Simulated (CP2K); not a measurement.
# NEXAFS of nitrosomethane from linear-response TDDFT, part 3 of 3

Wanted: line positions and strengths at the N K and C K edges of nitrosomethane.

CP2K 2026.2; core excitations of nitrosomethane by linear-response TDDFT with core-valence separation.

So far. Step 8 (Another functional, C K edge): Against PBEh(45%) in aug-cc-pVTZ, the leading line moves by -6.34 eV, to 277.94 eV; the strength of C1's goes from 0.0175 to 0.0064, so the two may not be the same state. The next line of C1 over the strength cut lies 0.82 eV higher, against 0.87. Step 9 (GW2X on another functional, N K edge): Against PBEh(45%) in aug-cc-pVTZ, the leading line moves by +7.16 eV, to 401.29 eV. The next line of N2 over the strength cut lies 5.52 eV higher, against 7.83.

## 10. Another basis, C K edge

Level of this step: core excitations by linear-response TDDFT with core-valence separation, all-electron GAPW, PBEh(45%) (CP2K).

Changed: basis from aug-cc-pVTZ to aug-pc-1.

run.inp reads:

```
&GLOBAL
  PROJECT mol
  RUN_TYPE ENERGY
  PRINT_LEVEL LOW
  PREFERRED_DIAG_LIBRARY SCALAPACK
&END GLOBAL
&FORCE_EVAL
  &DFT
    BASIS_SET_FILE_NAME EMSL_BASIS_SETS
    POTENTIAL_FILE_NAME POTENTIAL
    AUTO_BASIS RI_XAS MEDIUM
    CHARGE 0
    &MGRID
      CUTOFF 300
      REL_CUTOFF 50
      NGRIDS 5
    &END MGRID
    &QS
      METHOD GAPW
    &END QS
    &POISSON
      PERIODIC NONE
      PSOLVER WAVELET
    &END POISSON
    &SCF
      SCF_GUESS ATOMIC
      EPS_SCF 1.0E-07
      MAX_SCF 60
    &END SCF
    &XC
      &XC_FUNCTIONAL
        &HYB_GGA_XC_PBEH
          _BETA 0.45
        &END HYB_GGA_XC_PBEH
      &END XC_FUNCTIONAL
      &HF
        FRACTION 0.45
        &MEMORY
          MAX_MEMORY 3600
        &END MEMORY
      &END HF
    &END XC
    &XAS_TDP
      &DONOR_STATES
        DEFINE_EXCITED BY_INDEX
        ATOM_LIST 1
        STATE_TYPES 1s
        N_SEARCH 3
        LOCALIZE
      &END DONOR_STATES
      TAMM_DANCOFF T
      N_EXCITED 30
      GRID C 150 200
      &KERNEL
        RI_REGION 3
        &XC_FUNCTIONAL
          &HYB_GGA_XC_PBEH
            _BETA 0.45
          &END HYB_GGA_XC_PBEH
        &END XC_FUNCTIONAL
        &EXACT_EXCHANGE
          FRACTION 0.45
        &END EXACT_EXCHANGE
      &END KERNEL
    &END XAS_TDP
    &LOCALIZE
    &END LOCALIZE
  &END DFT
  &SUBSYS
    &CELL
      ABC 11 11 11
      PERIODIC NONE
    &END CELL
    &TOPOLOGY
      &CENTER_COORDINATES
      &END CENTER_COORDINATES
    &END TOPOLOGY
    &COORD
      C    -0.431896    0.036388    0.033047
      N     0.906140   -0.608771    0.109589
      O     1.819939    0.123514   -0.241436
      H    -0.859953   -0.012958    1.045573
      H    -1.058561   -0.604577   -0.605169
      H    -0.375670    1.066405   -0.341604
    &END COORD
    &KIND C
      BASIS_SET aug-pc-1
      POTENTIAL ALL
    &END KIND
    &KIND N
      BASIS_SET aug-pc-1
      POTENTIAL ALL
    &END KIND
    &KIND O
      BASIS_SET aug-pc-1
      POTENTIAL ALL
    &END KIND
    &KIND H
      BASIS_SET aug-pc-1
      POTENTIAL ALL
    &END KIND
  &END SUBSYS
&END FORCE_EVAL
```

Launch:

```bash
OMP_NUM_THREADS=2 cp2k.psmp -i run.inp -o run.out
```

Numbers of over 12 decimals in the logs are rounded to 6 here.

The log of the run:

```text
 [... SCF ...]
 Total energy:                                              -169.580047
 [...]
  # Start of calculations for donor state of type 1s for atom   1 of kind C
    The following localized MO(s) have been associated with the donor state(s)
    based on the overlap with the components of a minimal STO basis:
                                             Spin   MO index     overlap(sum)
                                                1          3          0.99698
    The next best overlap for spin 1 is 0.00000 for MO with index    1
    Mulliken population analysis retricted to the associated MO(s) yields:
                                                  Spin  MO index     charge
                                                     1         3      0.997
    Calculations done:
    First singlet XAS excitation energy (eV):                281.608205
  !===========================================================================!
  !     End of TDDFPT driven X-rays absorption spectroscopy calculations      !
  !===========================================================================!
 ENERGY| Total FORCE_EVAL ( QS ) energy [hartree]           -169.580047
```

It took 48 s on 2 threads of Intel Xeon Platinum 8259CL at 2.50GHz (Skylake/Cascade Lake), shared host; peak memory 1.1 GiB.

Against PBEh(45%) in aug-cc-pVTZ, the leading line moves by -0.02 eV, to 284.26 eV.

| atom | energy (eV) | states | strength, one atom |
| --- | --- | --- | --- |
| C1 (bonded to N and 3 H) | 284.26 | 1 | 0.0172 |
|  | 285.12 | 2 | 0.0380 |
|  | 285.28 | 1 | 0.0276 |
|  | 286.44 | 1 | 0.0068 |

## 11. Another basis, N K edge

Changed: basis from aug-cc-pVTZ to pc-2.

run.inp reads:

```
&GLOBAL
  PROJECT mol
  RUN_TYPE ENERGY
  PRINT_LEVEL LOW
  PREFERRED_DIAG_LIBRARY SCALAPACK
&END GLOBAL
&FORCE_EVAL
  &DFT
    BASIS_SET_FILE_NAME EMSL_BASIS_SETS
    POTENTIAL_FILE_NAME POTENTIAL
    AUTO_BASIS RI_XAS MEDIUM
    CHARGE 0
    &MGRID
      CUTOFF 300
      REL_CUTOFF 50
      NGRIDS 5
    &END MGRID
    &QS
      METHOD GAPW
    &END QS
    &POISSON
      PERIODIC NONE
      PSOLVER WAVELET
    &END POISSON
    &SCF
      SCF_GUESS ATOMIC
      EPS_SCF 1.0E-07
      MAX_SCF 60
    &END SCF
    &XC
      &XC_FUNCTIONAL
        &HYB_GGA_XC_PBEH
          _BETA 0.45
        &END HYB_GGA_XC_PBEH
      &END XC_FUNCTIONAL
      &HF
        FRACTION 0.45
        &MEMORY
          MAX_MEMORY 3600
        &END MEMORY
      &END HF
    &END XC
    &XAS_TDP
      &DONOR_STATES
        DEFINE_EXCITED BY_INDEX
        ATOM_LIST 2
        STATE_TYPES 1s
        N_SEARCH 3
        LOCALIZE
      &END DONOR_STATES
      TAMM_DANCOFF T
      N_EXCITED 30
      GRID N 150 200
      &KERNEL
        RI_REGION 3
        &XC_FUNCTIONAL
          &HYB_GGA_XC_PBEH
            _BETA 0.45
          &END HYB_GGA_XC_PBEH
        &END XC_FUNCTIONAL
        &EXACT_EXCHANGE
          FRACTION 0.45
        &END EXACT_EXCHANGE
      &END KERNEL
    &END XAS_TDP
    &LOCALIZE
    &END LOCALIZE
  &END DFT
  &SUBSYS
    &CELL
      ABC 11 11 11
      PERIODIC NONE
    &END CELL
    &TOPOLOGY
      &CENTER_COORDINATES
      &END CENTER_COORDINATES
    &END TOPOLOGY
    &COORD
      C    -0.431896    0.036388    0.033047
      N     0.906140   -0.608771    0.109589
      O     1.819939    0.123514   -0.241436
      H    -0.859953   -0.012958    1.045573
      H    -1.058561   -0.604577   -0.605169
      H    -0.375670    1.066405   -0.341604
    &END COORD
    &KIND C
      BASIS_SET pc-2
      POTENTIAL ALL
    &END KIND
    &KIND N
      BASIS_SET pc-2
      POTENTIAL ALL
    &END KIND
    &KIND O
      BASIS_SET pc-2
      POTENTIAL ALL
    &END KIND
    &KIND H
      BASIS_SET pc-2
      POTENTIAL ALL
    &END KIND
  &END SUBSYS
&END FORCE_EVAL
```

The log of the run:

```text
 [... SCF ...]
 Total energy:                                              -169.671472
 [...]
  # Start of calculations for donor state of type 1s for atom   2 of kind N
    The following localized MO(s) have been associated with the donor state(s)
    based on the overlap with the components of a minimal STO basis:
                                             Spin   MO index     overlap(sum)
                                                1          2          0.99908
    The next best overlap for spin 1 is 0.00000 for MO with index    1
    Mulliken population analysis retricted to the associated MO(s) yields:
                                                  Spin  MO index     charge
                                                     1         2      1.000
    Calculations done:
    First singlet XAS excitation energy (eV):                394.033047
  !===========================================================================!
  !     End of TDDFPT driven X-rays absorption spectroscopy calculations      !
  !===========================================================================!
 ENERGY| Total FORCE_EVAL ( QS ) energy [hartree]           -169.671472
```

Elapsed: 54 s, on 2 threads; peak memory 1.2 GiB.

Against PBEh(45%) in aug-cc-pVTZ, the leading line moves by -0.10 eV, to 394.03 eV. The next line of N2 over the strength cut lies 8.34 eV higher, against 7.83.

| atom | energy (eV) | states | strength, one atom |
| --- | --- | --- | --- |
| N2 (bonded to C and O) | 394.03 | 1 | 0.0764 |
|  | 402.37 | 1 | 0.0391 |
|  | 402.53 | 1 | 0.0031 |
|  | 403.95 | 1 | 0.0024 |

## 12. The N K edge level by level

| level | exact exchange (%) | N2 (eV) |
| --- | --- | --- |
| PBE0 | 25 | 388.25 |
| PBEh(45%) | 45 | 394.13 |
| PBE0 + GW2X | 25 | 401.29 |
| PBEh(45%) + GW2X | 45 | 398.79 |

Leading lines.

## 13. The C K edge level by level

| level | exact exchange (%) | C1 (eV) |
| --- | --- | --- |
| PBE0 | 25 | 277.94 |
| PBEh(45%) | 45 | 284.28 |
| PBEh(45%) + GW2X | 45 | 289.56 |

Leading lines.

## 14. Outcome

| Quantity | Value |
| --- | --- |
| N 1s ionisation energy, PBEh(45%) + GW2X | N2 408.44 eV |
| C 1s ionisation energy, PBEh(45%) + GW2X | C1 292.07 eV |
| N K edge, leading lines, PBEh(45%) + GW2X | N2 398.79 eV |
| C K edge, leading lines, PBEh(45%) + GW2X | C1 289.56 eV |

With GW2X the ionisation energy of N2 follows the functional less (407.99 and 408.44 eV) than the term value does (6.70 and 9.65 eV). At the N K edge the leading line of N2 moves from 388.2 eV (PBE0) to 394.1 eV (PBEh(45%)); with GW2X it lies at 401.3 eV (PBE0) and 398.8 eV (PBEh(45%)). At the C K edge the leading line of C1 moves from 277.9 eV (PBE0) to 284.3 eV (PBEh(45%)); with GW2X it lies at 289.6 eV (PBEh(45%)). Lines are vertical, at one geometry, with no vibrational structure. GW2X ionisation energies and lines can be off by 1 to 2 eV either way, and a good line position may hide errors that cancel. These values hold no scalar relativity, about 0.2 eV for N 1s. Rydberg lines, and the discretised continuum above threshold, depend on the basis and the box.

[Banner, clock and machine lines of the logs are left out without a mark of their own.]

[Logs are printed without paths, hosts, clocks, repeated set-up lines and the standing remarks that a program may print on its own settings, such as how far it seeks lower states.]

[Hosts, paths, dates, database ids (printed as entryN), source tags and the programs' standing remarks are cut or masked in the printed files.]
